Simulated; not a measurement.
# Twisted graphene bilayer, 50.57° (148 atoms): cost and accuracy of settings, part 2 of 2

Aim: see how far forces and energy of twisted graphene bilayer, 50.57° (148 atoms) move when the settings change, and what each change costs.

Kohn-Sham DFT, PBE+D3(BJ), PAW (set soft_2), plane waves.

The cell: 148 C. One k-point is far too coarse for the carbon or group-IV sheet, and it can put spurious forces of up to about 1 eV/Å on the sheet's atoms. Beside vacuum, support functions can miss their usual error bounds without a warning. Only the Γ point is sampled in the main run, in a cell whose shortest periodic width is 13 Å.

So far. Step 8 (Cutoff 500 eV): Forces differ from the reference by 0.16 meV/Å r.m.s.; the energy by -2.8 meV/atom. Step 9 (A run with a doubtful setting): The fault in the input: too few SCF iterations (scf.max_iter = 1). The fix is to allow more cycles.

## Step 11: What the reference run shows

With the settings judged, the reference run is read for its physics.

The mean of these charges, 0.039 e, is only the charge that the projection spills.

Löwdin charges by element (they lack the spilled electrons, 0.039 e an atom on average):

| element | coordination | atoms | mean charge (e) | spread | least | most |
| --- | --- | --- | --- | --- | --- | --- |
| C | all | 148 | 0.0391 | 6.0e-4 | 0.0379 | 0.0404 |

By region:

| region | atoms | mean length of the force (eV/Å) |
| --- | --- | --- |
| layer 1 | 74 | 0.025 |
| layer 2 | 74 | 0.025 |

Density of states as counts of states in windows of 1 eV (from the Fermi level), total and the larger projections:

| from (eV) | to (eV) | total | C p | layer 1 | layer 2 | C s |
| --- | --- | --- | --- | --- | --- | --- |
| -14 | -13 | 1.8 | 0.9 | 0.9 | 0.9 | 0.9 |
| -13 | -12 | 23.5 | 15.9 | 11.6 | 11.6 | 7.3 |
| -12 | -11 | 48.5 | 32.1 | 24.0 | 24.0 | 16.0 |
| -11 | -10 | 0.0 | 0.0 | 0.0 | 0.0 | 0.0 |
| -10 | -9 | 24.3 | 22.0 | 12.0 | 12.0 | 2.1 |
| -9 | -8 | 49.6 | 38.2 | 24.6 | 24.6 | 11.0 |
| -8 | -7 | 58.3 | 54.7 | 28.7 | 28.7 | 2.8 |
| -7 | -6 | 41.8 | 40.7 | 20.7 | 20.7 | 0.6 |
| -6 | -5 | 77.2 | 74.4 | 38.4 | 38.4 | 2.4 |
| -5 | -4 | 40.8 | 40.1 | 20.3 | 20.3 | 0.4 |
| -4 | -3 | 30.2 | 30.1 | 15.1 | 15.1 | 0.0 |
| -3 | -2 | 29.6 | 29.5 | 14.8 | 14.8 | 0.0 |
| -2 | -1 | 20.2 | 20.1 | 10.0 | 10.0 | 0.0 |
| -1 | 1 | 0.0 | 0.0 | 0.0 | 0.0 | 0.0 |
| 1 | 2 | 25.8 | 25.3 | 12.6 | 12.6 | 0.0 |
| 2 | 3 | 46.2 | 44.2 | 22.1 | 22.1 | 0.0 |
| 3 | 4 | 4.6 | 0.1 | 0.1 | 0.1 | 0.0 |
| 4 | 5 | 24.8 | 0.9 | 0.5 | 0.5 | 0.0 |

Between -20 and -14 eV lie 146 more states.

The levels nearest the highest filled one (over half full), pooled over k-points and spins:

| level less the highest filled one (eV) | occupation |
| --- | --- |
| -0.0112 | 2 |
| -0.0112 | 2 |
| -0.011 | 2 |
| -0.011 | 2 |
| 0 | 2 |
| 0 | 2 |
| 2.70 | 0 |
| 2.70 | 0 |
| 2.72 | 0 |
| 2.72 | 0 |
| 2.72 | 0 |
| 2.72 | 0 |

Planar average of the electrostatic potential energy along the normal, with the Fermi level as zero, after a running mean with a triangular window 4 Å wide at its base:

| height (Å) | potential energy (eV) |
| --- | --- |
| 0.0 | 4.23 |
| 0.4 | 4.23 |
| 0.9 | 4.23 |
| 1.3 | 4.23 |
| 1.7 | 4.23 |
| 2.2 | 4.22 |
| 2.6 | 4.21 |
| 3.0 | 4.17 |
| 3.5 | 3.95 |
| 4.0 | 2.51 |
| 4.5 | 0.10 |
| 4.9 | -2.80 |
| 5.3 | -5.70 |
| 5.8 | -8.08 |
| 6.2 | -8.67 |
| 6.6 | -7.03 |
| 7.0 | -4.70 |
| 7.5 | -3.17 |
| 7.9 | -2.96 |
| 8.3 | -4.05 |
| 8.8 | -6.24 |
| 9.2 | -8.32 |
| 9.6 | -8.55 |
| 10.1 | -6.60 |
| 10.5 | -3.78 |
| 10.9 | -0.84 |
| 11.4 | 1.81 |
| 11.9 | 3.77 |
| 12.4 | 4.13 |
| 12.8 | 4.20 |
| 13.2 | 4.22 |
| 13.7 | 4.23 |
| 14.1 | 4.23 |
| 14.5 | 4.23 |
| 15.0 | 4.23 |
| 15.4 | 4.23 |

Valence density in the ca plane at fractional y = 0.009, with atoms of C within 0.2 Å of it. It is the smooth field of the valence electrons, not physical close to the nuclei.

Ten even steps from '0' (0.0 e/Å³) to '9' (2.0 e/Å³), each cell a mean:
```
00000000000000012211000001221000000000000000
00000000000000026862000014775100000000000000
00000000000000026862000014895200000000000000
00000000000000025752000014895100000000000000
00000000000000037962000014885200000000000000
00000000000000024541000002442100000000000000
00000000000000011210000000110000000000000000
00000000000000013531000001332000000000000000
00000000000000026962000014895100000000000000
00000000000000013431000013663100000000000000
00000000000000012321000013563100000000000000
00000000000000026852000014884100000000000000
00000000000000025852000012553100000000000000
00000000000000024641000001332000000000000000
00000000000000026862000013663100000000000000
00000000000000025742000013774100000000000000
00000000000000001110000001221000000000000000
00000000000000001210000001332000000000000000
00000000000000025752000013784100000000000000
00000000000000137973000013774100000000000000
00000000000000037962000013774100000000000000
00000000000000137973000014895200000000000000
00000000000000014531000012453100000000000000
00000000000000000100000000110000000000000000
```
Columns run along c (15.5 Å), rows up along a (15.0 Å). Atoms in or near the plane, at fractional coordinates: C at (0.39, 0.20), C at (0.39, 0.10), C at (0.61, 0.82), C at (0.61, 0.91).

Electrostatic potential energy in the ca plane at fractional y = 0.009, with atoms of C within 0.2 Å of it. With pseudopotentials it is smooth inside the atoms' cores, unlike the true potential.

Values in eV, 13 rows by 16 columns, each cell a mean:
```
  5   5   5   5   5  -1 -13   3   4 -12  -6   4   5   5   5   5
  5   5   5   5   5  -4 -23   2   3 -22 -12   4   5   5   5   5
  5   5   5   5   5  -4 -24   2   3 -22 -13   4   5   5   5   5
  5   5   5   5   5   2  -3   3   4   0   1   5   5   5   5   5
  5   5   5   5   5  -1 -14   2   3 -17  -9   4   5   5   5   5
  5   5   5   5   5   1  -6   3   4 -14  -6   4   5   5   5   5
  5   5   5   5   5  -2 -21   2   4 -12  -5   4   5   5   5   5
  5   5   5   5   5  -2 -19   2   4  -7  -2   4   5   5   5   5
  5   5   5   5   5  -1 -12   3   4  -9  -3   4   5   5   5   5
  5   5   5   5   5   1  -5   3   4  -4  -1   4   5   5   5   5
  5   5   5   5   5  -7 -29   1   3 -20 -10   4   5   5   5   5
  5   5   5   5   5  -7 -29   1   3 -22 -12   4   5   5   5   5
  5   5   5   5   5   1  -5   3   4  -3   0   4   5   5   5   5
```
Columns run along c (15.5 Å; values clipped at the 3rd and 97th percentile), rows up along a (15.0 Å). Atoms in or near the plane, at fractional coordinates: C at (0.39, 0.20), C at (0.39, 0.10), C at (0.61, 0.82), C at (0.61, 0.91).

Löwdin charges run from +0.04 to +0.04 e, about a mean that is the spilled charge alone. The potential stands 4.23 eV above the Fermi level over the upper face and 4.23 eV under the lower one, a reading of the work function, with no dipole correction. The Fermi level falls in a spacing of 2.7 eV between levels, so it is uncertain by that much.

## Step 12: Local order

These statistics describe the geometry on which the runs were made.

Normalised to the volume that the atoms fill. Pair distribution function in bins of 0.2 Å:

| r (Å) | total |
| --- | --- |
| 1.40 | 4.17 |
| 1.60 | 0.00 |
| 1.80 | 0.00 |
| 2.00 | 0.00 |
| 2.20 | 0.00 |
| 2.40 | 2.76 |
| 2.60 | 0.00 |
| 2.80 | 1.06 |
| 3.00 | 0.00 |
| 3.20 | 0.00 |
| 3.40 | 0.20 |
| 3.60 | 0.39 |
| 3.80 | 1.53 |
| 4.00 | 0.34 |
| 4.20 | 1.24 |
| 4.40 | 0.33 |
| 4.60 | 0.29 |
| 4.80 | 0.27 |
| 5.00 | 0.95 |
| 5.20 | 0.92 |
| 5.40 | 0.25 |
| 5.60 | 0.50 |
| 5.80 | 0.21 |
| 6.00 | 0.25 |
| 6.20 | 0.66 |
| 6.40 | 0.21 |
| 6.60 | 1.00 |
| 6.80 | 0.20 |

Bonds by pair of elements; cutoffs follow the first minimum of g(r), held within bounds set by covalent radii, and pairs that aren't listed don't count as bonded:

| pair A-B | cutoff (Å) | bonds | mean length (Å) | spread (Å) | shortest (Å) | B about A | A about B |
| --- | --- | --- | --- | --- | --- | --- | --- |
| C-C | 1.82 | 222 | 1.42 | 0 | 1.42 | 3 | 3 |

How many atoms have how many bonded neighbours:

| element | mean | 3 |
| --- | --- | --- |
| C | 3 | 148 |

By these cutoffs all C atoms have 3 bonded neighbours.

A closer look about C40, picked at random: 13 atoms, nearest first, numbered in the order of the input, with positions taken from that point.

| atom | x | y | z | distance (Å) | bonds | Löwdin charge (e) |
| --- | --- | --- | --- | --- | --- | --- |
| C40 | 0.00 | 0.00 | 0.00 | 0.00 | 3 | 0.04 |
| C37 | -0.61 | -1.28 | 0.00 | 1.42 | 3 | 0.04 |
| C49 | 1.42 | 0.12 | 0.00 | 1.42 | 3 | 0.04 |
| C39 | -0.81 | 1.17 | 0.00 | 1.42 | 3 | 0.04 |
| C38 | 0.20 | -2.45 | 0.00 | 2.46 | 3 | 0.04 |
| C42 | -0.20 | 2.45 | 0.00 | 2.46 | 3 | 0.04 |
| C50 | 2.22 | -1.05 | 0.00 | 2.46 | 3 | 0.04 |
| C52 | 2.02 | 1.40 | 0.00 | 2.46 | 3 | 0.04 |
| C28 | -2.02 | -1.40 | 0.00 | 2.46 | 3 | 0.04 |
| C30 | -2.22 | 1.05 | 0.00 | 2.46 | 3 | 0.04 |
| C47 | 1.62 | -2.33 | 0.00 | 2.84 | 3 | 0.04 |
| C51 | 1.21 | 2.57 | 0.00 | 2.84 | 3 | 0.04 |
| C27 | -2.83 | -0.23 | 0.00 | 2.84 | 3 | 0.04 |

The column of bonds counts only the pairs C-C within 1.82 Å; other neighbours, such as metal atoms beside each other in a compound, aren't counted, and periodic images can show an atom twice.

## Step 13: Summary of results

```yaml
free_energy_per_atom: -251.0686 eV/atom
r_m_s_force_component: 0.01519 eV/Å
potential_in_mid_vacuum_over_the_fermi_level: 4.227 eV
wall_time_of_the_8_dft_runs: 9.7 min
```

**Reading.** Among the changes of functional, dispersion, potentials or spin set against this reference, dispersion D4 moves the forces most, by 5.5 meV/Å r.m.s. Among numerical settings the shift of the forces runs from 0.16 meV/Å (cutoff 500 eV) to 5.9 meV/Å (k-mesh 2×2×1). At 148 atoms the run with support functions low takes roughly 2.4 times the time of plane waves (whose run also made extra analyses, so the like-for-like ratio is larger), in 10 SCF cycles against 9. Differences between support functions and plane waves include what basis error the plane-wave run still has.

In the run with isolated slab (cell lengthened by the program): the potential stands 4.23 eV above the Fermi level over the upper face and 4.23 eV under the lower one, a reading of the work function. The Fermi level falls in a spacing of 2.7 eV between levels, so it is uncertain by that much. In the reference run: no gap is quoted: the bands of a honeycomb sheet meet or nearly meet at one point of the zone, so the spacing of levels depends on whether the mesh holds it and on how the neighbours disturb the sheet. The potential stands 4.23 eV above the Fermi level over the upper face and 4.23 eV under the lower one, a reading of the work function, with no dipole correction. The Fermi level falls in a spacing of 2.7 eV between levels, so it is uncertain by that much. Counting bonds as in the table, all C atoms have 3 bonded neighbours.

Wall times in the study that this comes from, which may hold more runs than are used here (C, 148 atoms), all on 4 threads of Intel Xeon Platinum 8488C (Sapphire Rapids), shared host:

| run | level | k-mesh | cutoff | runs | wall time |
| --- | --- | --- | --- | --- | --- |
| SCF and DOS | PBE+D3(BJ) | 1×1×1 | 420 eV | 2 | 61 to 99 s each |
| SCF and DOS | LDA | 1×1×1 | 420 eV | 1 | 47 s |
| SCF and DOS | PBE+D4 | 1×1×1 | 420 eV | 1 | 54 s |
| SCF and DOS | PBE+D3(BJ) | 2×2×1 | 420 eV | 1 | 100 s |
| SCF and DOS | PBE+D3(BJ), low-accuracy support functions | 1×1×1 | 420 eV | 1 | 2.4 min |
| SCF and DOS | PBE+D3(BJ) | 1×1×1 | 500 eV | 1 | 69 s |
| SCF (not converged) | PBE+D3(BJ) | 1×1×1 | 420 eV | 1 | 9.6 s |

[Logs are printed without paths, hosts, clocks, repeated set-up lines and the standing remarks that a program may print on its own settings, such as how far it seeks lower states.]

[Hosts, paths, dates, database ids (printed as entryN), source tags and the programs' standing remarks are cut or masked in the printed files.]
